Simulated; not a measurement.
**Random rock-salt (Na, Li, K)Cl solid solution (64 atoms) under strain**

How stiff is random rock-salt (Na, Li, K)Cl solid solution (64 atoms), and how do its levels respond to strain?

Program: an electronic-structure code. Level of theory: Kohn-Sham DFT, PBEsol, PAW (set soft_2), plane waves. Results are calculated unless marked as measured.

## (1) The starting structure

The cell holds 64 atoms: 10 Na, 32 Cl, 11 Li and 11 K. Its edges and angles: a = 11.382 Å, b = 11.382 Å, c = 11.382 Å, α = 90.0°, β = 90.0°, γ = 90.0°. It derives from NaCl and LiCl and KCl. Rock-salt lattice (a = 5.691 Å, the mean of the end members), 2 x 2 x 2 cells, metal sites filled at random with 10 Na, 11 Li, 11 K; then minimised and run for 3 ps at 250 K (NVT) with a classical potential, last frame taken.

Limits known from the start: Only the Γ point is sampled.

## (2) Single point at the start

A single point comes first, to see the forces before anything moves.

input.yaml

```yaml
crystal:
  lattice:
    - [11.382, 0.0, 0.0]
    - [0.0, 11.382, 0.0]
    - [0.0, 0.0, 11.382]
  atoms:
    - { symbol: Na, position: [0.98438, 0.00776, 0.00129] }
    - { symbol: Cl, position: [0.2319, 0.01742, 0.00869] }
    - { symbol: Li, position: [0.03543, 0.26491, 0.23995] }
    - { symbol: Cl, position: [0.25698, 0.2624, 0.24767] }
    - { symbol: K, position: [0.24276, 0.99006, 0.2589] }
    - { symbol: Cl, position: [0.97535, 0.02756, 0.24289] }
    - { symbol: Na, position: [0.26116, 0.26625, 0.00388] }
    - { symbol: Cl, position: [0.00606, 0.26021, 0.01172] }
    - { symbol: Na, position: [0.99269, 0.02534, 0.49958] }
    - { symbol: Cl, position: [0.25252, 0.01981, 0.51028] }
    - { symbol: K, position: [0.99853, 0.27038, 0.74261] }
    - { symbol: Cl, position: [0.2639, 0.27959, 0.75917] }
    - { symbol: K, position: [0.2517, 0.00121, 0.76076] }
    - { symbol: Cl, position: [0.98498, 0.0149, 0.74913] }
    - { symbol: Li, position: [0.26689, 0.25525, 0.47557] }
    - { symbol: Cl, position: [0.03497, 0.25169, 0.48092] }
    - { symbol: Li, position: [0.01585, 0.49789, 0.01081] }
    - { symbol: Cl, position: [0.24073, 0.49904, 0.02274] }
    - { symbol: K, position: [0.99184, 0.75601, 0.26526] }
    - { symbol: Cl, position: [0.24514, 0.72136, 0.25216] }
    - { symbol: Li, position: [0.26025, 0.49297, 0.24848] }
    - { symbol: Cl, position: [0.00382, 0.48167, 0.23443] }
    - { symbol: Na, position: [0.25275, 0.74486, 0.00371] }
    - { symbol: Cl, position: [0.00981, 0.74342, 0.0107] }
    - { symbol: K, position: [0.97922, 0.51526, 0.50977] }
    - { symbol: Cl, position: [0.25688, 0.48011, 0.47909] }
    - { symbol: K, position: [0.90975, 0.76453, 0.76959] }
    - { symbol: Cl, position: [0.28061, 0.73588, 0.77687] }
    - { symbol: Li, position: [0.26584, 0.50577, 0.79529] }
    - { symbol: Cl, position: [0.036, 0.52585, 0.77806] }
    - { symbol: K, position: [0.25506, 0.74855, 0.51697] }
    - { symbol: Cl, position: [0.99137, 0.7843, 0.52421] }
    - { symbol: K, position: [0.50825, 0.00259, 0.00819] }
    - { symbol: Cl, position: [0.76042, 0.93509, 0.92501] }
    - { symbol: Li, position: [0.49775, 0.26425, 0.2588] }
    - { symbol: Cl, position: [0.71551, 0.23065, 0.19932] }
    - { symbol: Na, position: [0.74066, 0.0102, 0.27863] }
    - { symbol: Cl, position: [0.50835, 0.0273, 0.27113] }
    - { symbol: Na, position: [0.75872, 0.2611, 0.97987] }
    - { symbol: Cl, position: [0.49718, 0.26785, 0.98296] }
    - { symbol: Na, position: [0.5069, 0.02226, 0.50514] }
    - { symbol: Cl, position: [0.7522, 0.00945, 0.52456] }
    - { symbol: Li, position: [0.48952, 0.27076, 0.75964] }
    - { symbol: Cl, position: [0.72275, 0.26076, 0.75084] }
    - { symbol: Li, position: [0.74548, 0.04758, 0.74045] }
    - { symbol: Cl, position: [0.51432, 0.02279, 0.74244] }
    - { symbol: Li, position: [0.69606, 0.22046, 0.54017] }
    - { symbol: Cl, position: [0.47949, 0.25273, 0.51652] }
    - { symbol: Na, position: [0.48952, 0.49782, 0.00751] }
    - { symbol: Cl, position: [0.76444, 0.50553, 0.98714] }
    - { symbol: K, position: [0.4952, 0.75188, 0.26025] }
    - { symbol: Cl, position: [0.74339, 0.70867, 0.29291] }
    - { symbol: Na, position: [0.74795, 0.46847, 0.22867] }
    - { symbol: Cl, position: [0.48924, 0.48055, 0.2413] }
    - { symbol: Na, position: [0.74928, 0.73177, 0.05012] }
    - { symbol: Cl, position: [0.49718, 0.74045, 0.00767] }
    - { symbol: K, position: [0.53259, 0.51254, 0.50499] }
    - { symbol: Cl, position: [0.75975, 0.38921, 0.44336] }
    - { symbol: K, position: [0.55802, 0.76407, 0.76633] }
    - { symbol: Cl, position: [0.74329, 0.62024, 0.63794] }
    - { symbol: Li, position: [0.70572, 0.46421, 0.79189] }
    - { symbol: Cl, position: [0.49762, 0.4973, 0.77103] }
    - { symbol: Li, position: [0.73872, 0.78858, 0.4923] }
    - { symbol: Cl, position: [0.51437, 0.78714, 0.51136] }
kpoints:
  mp_grid: { grid: [1, 1, 1] }
hamiltonian:
  xc: pbesol
scf:
  occupations: { method: fixed }
output:
  forces: true
```

Launch:

```
$ dft run input.yaml --threads 4 --pin off --max-ram 8192MiB --backend cpu --events-out ev --progress --plain --runs-dir out
```

Numbers of over 12 decimals in the logs are rounded to 6 here.

Log:

```text
Engine: dft, aarch64-unknown-linux-gnu
Pseudopotentials: kind: paw
Pseudopotential: Na, paw, valence charge 9, recommended cutoff 420 eV (normal), Na.paw
Pseudopotential: Cl, paw, valence charge 7, recommended cutoff 420 eV (normal), Cl.paw
Pseudopotential: Li, paw, valence charge 3, recommended cutoff 420 eV (normal), Li.paw
Pseudopotential: K, paw, valence charge 9, recommended cutoff 420 eV (normal), K.paw
[... 3 lines on functional and potentials left out ...]
Crystal: 64 atoms, lattice volume = 1474.537 Å³
Basis set: ecut = 420 eV, 28671 PW (Γ), exchange–correlation on 160×160×160 points (8 copies of the dense FFT grid, shifted against one another)
Bands: 287, of which v1, the nominal top of the filled ones, is band 223 counted from 1 (222 counted from 0)
Symmetry: 1 space group operations
Space group: P1 (ITA 1), of the structure as read, at distance tolerance 1.1e-4 Å
k-points: 1
[... 12 lines on functional and potentials left out ...]
Initial density: superposition of atomic densities (neutral atoms: chi_scale 0, normalization atom), corrected by the library's trained network
Initial wavefunctions: pseudopotential atomic-orbital guess
Functional: x = pbesol(κ = 0.804, μ = 0.123457), c = pbesol(β = 0.046)
SCF iter   1: F=—  HF=-67728.148840 eV  |F-HF|=—  |Δ(HF+E_count)|=         —  Δρ=3.59e-3  dr2=2.60e-1  ethr=1.77e-3  ⟨swp⟩=5.0  Hψ=822  notcnv=0  defer=62
preconditioner: auto → Resta (q_TF=auto, 2.235 Å⁻¹)  ε∞=2.7  [insulator: Δε(μ)=3.906 eV  Ē_g=13.430 eV  n_scr=256 (ndim 8)  ℏωp=17.4 eV  f_vac=0.046  ε∞_Penn≈2.7]
SCF iter   2: F=—  HF=-67728.025208 eV  |F-HF|=—  |Δ(HF+E_count)|=   1.24e-1  Δρ=1.30e-3  dr2=3.09e-2  ethr=5.82e-5  ⟨swp⟩=4.0  Hψ=428  notcnv=0  defer=62
SCF iter   3: F=—  HF=-67728.019030 eV  |F-HF|=—  |Δ(HF+E_count)|=   6.18e-3  Δρ=3.86e-4  dr2=2.00e-3  ethr=6.93e-6  ⟨swp⟩=2.0  Hψ=444  notcnv=0  defer=62
SCF iter   4: F=—  HF=-67728.019633 eV  |F-HF|=—  |Δ(HF+E_count)|=   6.03e-4  Δρ=1.16e-4  dr2=1.65e-4  ethr=4.49e-7  ⟨swp⟩=3.0  Hψ=454  notcnv=0  defer=62
SCF iter   5: F=—  HF=-67728.019590 eV  |F-HF|=—  |Δ(HF+E_count)|=   4.27e-5  Δρ=3.00e-5  dr2=1.32e-5  ethr=3.70e-8  ⟨swp⟩=2.0  Hψ=452  notcnv=0  defer=62
SCF iter   6: F=—  HF=-67728.019883 eV  |F-HF|=—  |Δ(HF+E_count)|=   2.93e-4  Δρ=1.00e-5  dr2=1.27e-6  ethr=2.97e-9  ⟨swp⟩=2.0  Hψ=510  notcnv=0  defer=62
SCF iter   7: F=—  HF=-67728.019884 eV  |F-HF|=—  |Δ(HF+E_count)|=   8.98e-7  Δρ=3.10e-6  dr2=1.12e-7  ethr=2.85e-10  ⟨swp⟩=2.0  Hψ=452  notcnv=0  defer=62
SCF iter   8: F=-67728.019884 eV  HF=-67728.019884 eV  |F-HF|=2.88e-9  |Δ(HF+E_count)|=   1.50e-7  Δρ=6.10e-7  dr2=4.79e-9  ethr=2.24e-11  ⟨swp⟩=3.0  Hψ=737  notcnv=0
SCF 1 converged in 8 iterations: F = -67728.019884 eV  dr2 = 4.79e-9
  greatest PAW one-centre occupation: 1.000 electrons in one spin orbital (limit 2), on the Li atom at site 60 (counted from 0), in its partial waves of l = 0
SCF converged after 8 iterations
Free energy (F): -67728.019884 eV
Harris-Foulkes:  -67728.019884 eV  (|F-HF|=2.88e-9)
Internal energy: -67728.019884 eV  (E = F + TS)
E sigma→0 (E₀):  -67728.019884 eV
Fermi energy:    2.070573 eV
--- Per-component energies (eV) ---
  E_band       = -4849.568199
  E_kinetic    = 9418.890666
  E_local      = -28894.996248  (includes V_loc(G=0)·N_el)
  E_nonlocal   = 1870.038983
  E_hartree    = 9937.254648
  E_xc         = -5380.500008
  E_vxc        = -6359.417943  (∫ρ·V_xc dr)
  E_paw        = -31670.410365  (= ΣΔE_a)
  E_vpaw       = -758.597919  (= ΣTr[D̂ρ^β])
  E_aug_tail   = 0.002823  (compensation charges beyond the density's cutoff)
  E_ewald      = -23012.543885
  E_core_change = 4.243502  (= ΣΔE_core)
  E_smearing   = -0.000000  (= −TS)
  E_closure    = 0.000000  (closes the sum)
  Σ components = -67728.019884   (vs F -67728.019884, Δ=0.00e0)
--- Forces (eV/Å), atoms counted from 1 ---
  atom   1  Na     0.23402127    -0.01713623    -0.08403781
  atom   2  Cl     0.10278843    -0.16218652     0.11321949
  atom   3  Li    -0.04652938     0.09952524     0.17046858
  atom   4  Cl     0.14204656    -0.03335624     0.07844552
  atom   5  K     -0.06340300     0.17484541     0.03685314
  atom   6  Cl    -0.10040902    -0.10681458     0.09625621
  atom   7  Na    -0.19769778    -0.19254290    -0.08863527
  atom   8  Cl    -0.20153531     0.01246925     0.05954031
  atom   9  Na     0.31483524    -0.01167846     0.07250593
  atom  10  Cl     0.03758940     0.09795109    -0.22876614
  atom  11  K      0.27212907     0.20765382    -0.08658490
  atom  12  Cl     0.25482047     0.08248703     0.07508634
  atom  13  K     -0.06820122     0.06849837    -0.14083579
  atom  14  Cl    -0.28092290     0.10900582    -0.00006806
[...]
atom  63  Li    -0.01312300    -0.35281400     0.16233290
  atom  64  Cl     0.30567162     0.01349866    -0.07470291
  max |Σ_I F_I| component: 6.36e-5 eV/Å
```

The job ended after 8.8 s (4 threads of Arm Neoverse V1, shared host; peak memory 1.4 GiB; 34 s of CPU time).

The column dr2 measures how far the density is from self-consistency, as an energy; F and HF (Harris–Foulkes) agree once it is small.

The r.m.s. force at the start is 0.17 eV/Å.

## (3) Cell and atoms relaxed

The cell is relaxed with the atoms, since the starting lattice needn't suit this functional.

input.yaml

```yaml
crystal:
  lattice:
    - [11.382, 0.0, 0.0]
    - [0.0, 11.382, 0.0]
    - [0.0, 0.0, 11.382]
  atoms:
    [... the 64 atom lines of step 2 ...]
kpoints:
  mp_grid: { grid: [1, 1, 1] }
hamiltonian:
  xc: pbesol
scf:
  occupations: { method: fixed }
output:
  forces: true
relax:
  f_tol: 0.05
  max_steps: 150
  cell: {}
```

Log:

```text
[...]
Crystal: 64 atoms, lattice volume = 1474.537 Å³
Basis set: ecut = 420 eV, 28671 PW (Γ), exchange–correlation on 160×160×160 points (8 copies of the dense FFT grid, shifted against one another)
Bands: 287, of which v1, the nominal top of the filled ones, is band 223 counted from 1 (222 counted from 0)
Symmetry: 1 space group operations
[...]
k-points: 1
[...]
SCF iter   1: F=—  HF=-67728.148840 eV  |F-HF|=—  |Δ(HF+E_count)|=         —  Δρ=3.59e-3  dr2=2.60e-1  ethr=1.77e-3  ⟨swp⟩=5.0  Hψ=822  notcnv=0  defer=62
[...]
SCF iter   7: F=—  HF=-67728.019884 eV  |F-HF|=—  |Δ(HF+E_count)|=   8.97e-7  Δρ=3.11e-6  dr2=1.12e-7  ethr=2.85e-10  ⟨swp⟩=2.0  Hψ=452  notcnv=0  defer=62
SCF iter   8: F=-67728.019884 eV  HF=-67728.019884 eV  |F-HF|=2.88e-9  |Δ(HF+E_count)|=   1.50e-7  Δρ=6.12e-7  dr2=4.81e-9  ethr=2.24e-11  ⟨swp⟩=3.0  Hψ=737  notcnv=0
SCF 1 converged in 8 iterations: F = -67728.019884 eV  dr2 = 4.81e-9
[...]
relax step   1: F+E_penalty+E_count = -67728.01988427 eV  Δ(F+E_penalty+E_count) = +0.000e0 eV  max|allowed force component| = 4.984e-1 eV/Å  Δτ_max = 0.0000 Å  P = +0.543 GPa  Ω = 1474.537 Å³  (8 SCF iters, dr2 threshold 1.00e-7 eV, accepted)
[... from here on, the SCF cycles and remarks between the steps are left out ...]
relax step   2: F+E_penalty+E_count = -67728.99181797 eV  Δ(F+E_penalty+E_count) = -9.719e-1 eV  max|allowed force component| = 1.951e-1 eV/Å  Δτ_max = 0.1967 Å  P = +0.175 GPa  Ω = 1502.382 Å³  energy of the carried Pulay correction = -3.543e-4 eV  (6 SCF iters, dr2 threshold 6.40e-6 eV, accepted)
relax step   3: F+E_penalty+E_count = -67729.27132876 eV  Δ(F+E_penalty+E_count) = -2.795e-1 eV  max|allowed force component| = 1.071e-1 eV/Å  Δτ_max = 0.1812 Å  P = +0.010 GPa  Ω = 1519.435 Å³  energy of the carried Pulay correction = -5.680e-4 eV  (6 SCF iters, dr2 threshold 2.38e-6 eV, accepted)
relax step   4: F+E_penalty+E_count = -67729.43116125 eV  Δ(F+E_penalty+E_count) = -1.598e-1 eV  max|allowed force component| = 8.702e-2 eV/Å  Δτ_max = 0.2000 Å  P = +0.006 GPa  Ω = 1524.684 Å³  energy of the carried Pulay correction = -6.333e-4 eV  (6 SCF iters, dr2 threshold 7.17e-7 eV, accepted)
relax step   5: F+E_penalty+E_count = -67729.49657991 eV  Δ(F+E_penalty+E_count) = -6.542e-2 eV  max|allowed force component| = 1.192e-1 eV/Å  Δτ_max = 0.1960 Å  P = +0.070 GPa  Ω = 1527.263 Å³  energy of the carried Pulay correction = -6.653e-4 eV  (6 SCF iters, dr2 threshold 4.73e-7 eV, accepted)
relax step   6: F+E_penalty+E_count = -67729.54734766 eV  Δ(F+E_penalty+E_count) = -5.077e-2 eV  max|allowed force component| = 3.708e-2 eV/Å  Δτ_max = 0.2000 Å  P = +0.022 GPa  Ω = 1531.457 Å³  energy of the carried Pulay correction = -7.172e-4 eV  (6 SCF iters, dr2 threshold 8.88e-7 eV, accepted)
relax step   7: F+E_penalty+E_count = -67729.56655523 eV  Δ(F+E_penalty+E_count) = -1.921e-2 eV  max|allowed force component| = 4.839e-2 eV/Å  Δτ_max = 0.1935 Å  P = +0.017 GPa  Ω = 1534.847 Å³  energy of the carried Pulay correction = -7.591e-4 eV  (9 SCF iters, accepted)
relax step   8: F+E_penalty+E_count = -67729.57415500 eV  Δ(F+E_penalty+E_count) = -7.600e-3 eV  max|allowed force component| = 3.525e-2 eV/Å  Δτ_max = 0.0696 Å  P = +0.001 GPa  Ω = 1534.638 Å³  energy of the carried Pulay correction = -7.565e-4 eV  (7 SCF iters, dr2 threshold 1.19e-8 eV, accepted)
relax step   9: F+E_penalty+E_count = -67729.57520968 eV  Δ(F+E_penalty+E_count) = -1.055e-3 eV  max|allowed force component| = 3.527e-2 eV/Å  Δτ_max = 0.0000 Å  P = +0.003 GPa  Ω = 1534.638 Å³  stress off target by 1.77e-2 GPa  SCF on the basis re-selected at this cell (its energy is not comparable with the rows above)  (6 SCF iters)
basis re-selected at this cell: Δ(F+E_penalty+E_count) = -1.055e-3 eV, ΔP = +0.001 GPa vs the last step (what re-selecting the basis moved, of the pressure what is left beyond the Pulay correction that the steps carried, after the strain that the cell walked since its last selection, [...]
SCF converged after 6 iterations
Free energy (F): -67729.575210 eV
[...]
Internal energy: -67729.575210 eV  (E = F + TS)
E sigma→0 (E₀):  -67729.575210 eV
Fermi energy:    1.268968 eV
[...]
Σ components = -67729.575210   (vs F -67729.575210, Δ=0.00e0)
--- Forces (eV/Å), atoms counted from 1 ---
  atom   1  Na    -0.00060311    -0.01158507    -0.00443205
  atom   2  Cl    -0.00708072     0.01013203    -0.00134683
  atom   3  Li     0.00286426    -0.00547237     0.00052198
  atom   4  Cl    -0.00526483     0.00221448    -0.00728727
[...]
atom  64  Cl     0.00753381    -0.00052820     0.00227537
  max |Σ_I F_I| component: 5.55e-5 eV/Å
--- Stress (GPa, compression-positive) ---
        0.012640      -0.006182      -0.004853
       -0.006182      -0.016264       0.001131
       -0.004853       0.001132       0.011224
  P = ⅓ Tr σ = 0.0025 GPa (0.025 kbar)
--- Relaxed structure (8 steps of the walk, 8 accepted, 1 SCFs on fresh bases) ---
  F+E_penalty+E_count = -67729.57520968 eV   max|allowed force component| = 3.527e-2 eV/Å   (the final SCF, on the basis selected at the relaxed cell)
  cell:  # Å, volume = 1534.6376 Å³
    - [11.421807, 0.051852, 0.013707]
    - [0.051852, 11.386111, 0.059761]
    - [0.013707, 0.059761, 11.800943]
  atoms:
    - { symbol: Na, position: [0.989209, 0.010750, 0.00513772] }
    - { symbol: Cl, position: [0.234841, -0.00299294, 0.00141968] }
    - { symbol: Li, position: [0.030897, 0.259108, 0.263588] }
    - { symbol: Cl, position: [0.252144, 0.265622, 0.241953] }
[...]
- { symbol: Cl, position: [0.524835, 0.774160, 0.506017] }
```

Elapsed: 81 s, on 4 threads; peak memory 1.5 GiB.

The relaxation converged after 8 steps, with a largest force component of 0.035 eV/Å.

## (4) Single point at the relaxed geometry

The electronic structure is read at the final geometry, in a run of its own.

input.yaml

```yaml
crystal:
  lattice:
    - [11.42181, 0.05185, 0.01371]
    - [0.05185, 11.38611, 0.05976]
    - [0.01371, 0.05976, 11.80094]
  atoms:
    - { symbol: Na, position: [0.98921, 0.01075, 0.00514] }
    - { symbol: Cl, position: [0.23484, 0.99701, 0.00142] }
    - { symbol: Li, position: [0.0309, 0.25911, 0.26359] }
    - { symbol: Cl, position: [0.25214, 0.26562, 0.24195] }
    - { symbol: K, position: [0.24514, 0.00027, 0.25283] }
    - { symbol: Cl, position: [0.98374, 0.03184, 0.25193] }
    [... 52 atom lines left out ...]
    - { symbol: K, position: [0.52277, 0.76089, 0.7583] }
    - { symbol: Cl, position: [0.7509, 0.65344, 0.67919] }
    - { symbol: Li, position: [0.70244, 0.48491, 0.78927] }
    - { symbol: Cl, position: [0.49047, 0.48741, 0.77518] }
    - { symbol: Li, position: [0.75, 0.77249, 0.50187] }
    - { symbol: Cl, position: [0.52484, 0.77416, 0.50602] }
kpoints:
  mp_grid: { grid: [1, 1, 1] }
hamiltonian:
  xc: pbesol
scf:
  occupations: { method: fixed }
output:
  forces: true
  stress: true
  populations: true
  dos:
    method: { smearing: { sigma: 0.15 } }
    de: 0.1
    projected: { site_lists: { Cl: [Cl], K: [K], Li: [Li], Na: [Na] } }
  eigenvalues: true
  write_density: true
  write_potential: true
  volumetric_format: npy
```

Log:

```text
[...]
Crystal: 64 atoms, lattice volume = 1534.637 Å³
Basis set: ecut = 420 eV, 29969 PW (Γ), exchange–correlation on 160×160×160 points (8 copies of the dense FFT grid, shifted against one another)
Bands: 287, of which v1, the nominal top of the filled ones, is band 223 counted from 1 (222 counted from 0)
Symmetry: 1 space group operations
[...]
k-points: 1
[...]
SCF iter   1: F=—  HF=-67729.686620 eV  |F-HF|=—  |Δ(HF+E_count)|=         —  Δρ=3.41e-3  dr2=2.40e-1  ethr=1.77e-3  ⟨swp⟩=5.0  Hψ=917  notcnv=0  defer=61
[...]
SCF iter   8: F=-67729.575210 eV  HF=-67729.575210 eV  |F-HF|=2.98e-9  |Δ(HF+E_count)|=   1.62e-7  Δρ=5.61e-7  dr2=4.20e-9  ethr=2.24e-11  ⟨swp⟩=23.0  Hψ=2505  notcnv=0
SCF 1 converged in 8 iterations: F = -67729.575210 eV  dr2 = 4.20e-9
[...]
SCF converged after 8 iterations
Free energy (F): -67729.575210 eV
[...]
Internal energy: -67729.575210 eV  (E = F + TS)
E sigma→0 (E₀):  -67729.575210 eV
Fermi energy:    1.268949 eV
[...]
--- Forces (eV/Å), atoms counted from 1 ---
  atom   1  Na    -0.00069076    -0.01162057    -0.00445503
  atom   2  Cl    -0.00705830     0.01004838    -0.00141196
  atom   3  Li     0.00285114    -0.00549299     0.00045967
  atom   4  Cl    -0.00520232     0.00228658    -0.00718991
  atom   5  K     -0.00227322    -0.01467749     0.00611077
  atom   6  Cl    -0.00763539     0.00749205    -0.00393949
  atom   7  Na     0.00246165    -0.00525985    -0.00366488
  atom   8  Cl     0.00202556     0.00968611     0.00200631
  atom   9  Na     0.00843149    -0.00892385     0.00256856
  atom  10  Cl    -0.00344378     0.00359827    -0.00682844
  atom  11  K     -0.00945726    -0.00136324     0.00630457
  atom  12  Cl    -0.00883605     0.00860469     0.01450327
  atom  13  K      0.00788001    -0.01142796    -0.00578774
  atom  14  Cl     0.01120297     0.00312940    -0.00126762
[...]
atom  63  Li    -0.00277375    -0.00654830    -0.00850115
  atom  64  Cl     0.00745694    -0.00048896     0.00224211
  max |Σ_I F_I| component: 5.31e-5 eV/Å
--- Stress (GPa, compression-positive) ---
        0.012663      -0.006180      -0.004839
       -0.006180      -0.016331       0.001119
       -0.004839       0.001119       0.011326
  P = ⅓ Tr σ = 0.0026 GPa (0.026 kbar)
--- Band table (eV) ---
[...]
--- Löwdin populations: 64 sites ---
  site symbol       q [e]
     0     Na      8.3009
     1     Cl      7.6763
     2     Li      2.3037
[...]
63     Cl      7.6739
  spilling = 0.004091 (of n_electrons = 446.000000)
```

The job ended after 17 s (4 threads; peak memory 1.6 GiB; 67 s of CPU time).

The run gave:

| Item | Value |
| --- | --- |
| free energy | -67729.5752 eV |
| free energy per atom | -1058.2746 eV/atom |
| SCF cycles | 8 |
| pressure | 0.002553 GPa |
| r.m.s. force component | 0.00916 eV/Å |
| longest force | 0.0453 eV/Å |
| Fermi energy | 1.269 eV |
| gap (highest filled to lowest empty level) | 4.679 eV |
| spilling of the projection | 0.004091 |

(Continued in part 2 of 3.)

[Logs are printed without paths, hosts, clocks, repeated set-up lines and the standing remarks that a program may print on its own settings, such as how far it seeks lower states.]

[Hosts, paths, dates, database ids (printed as entryN), source tags and the programs' standing remarks are cut or masked in the printed files.]
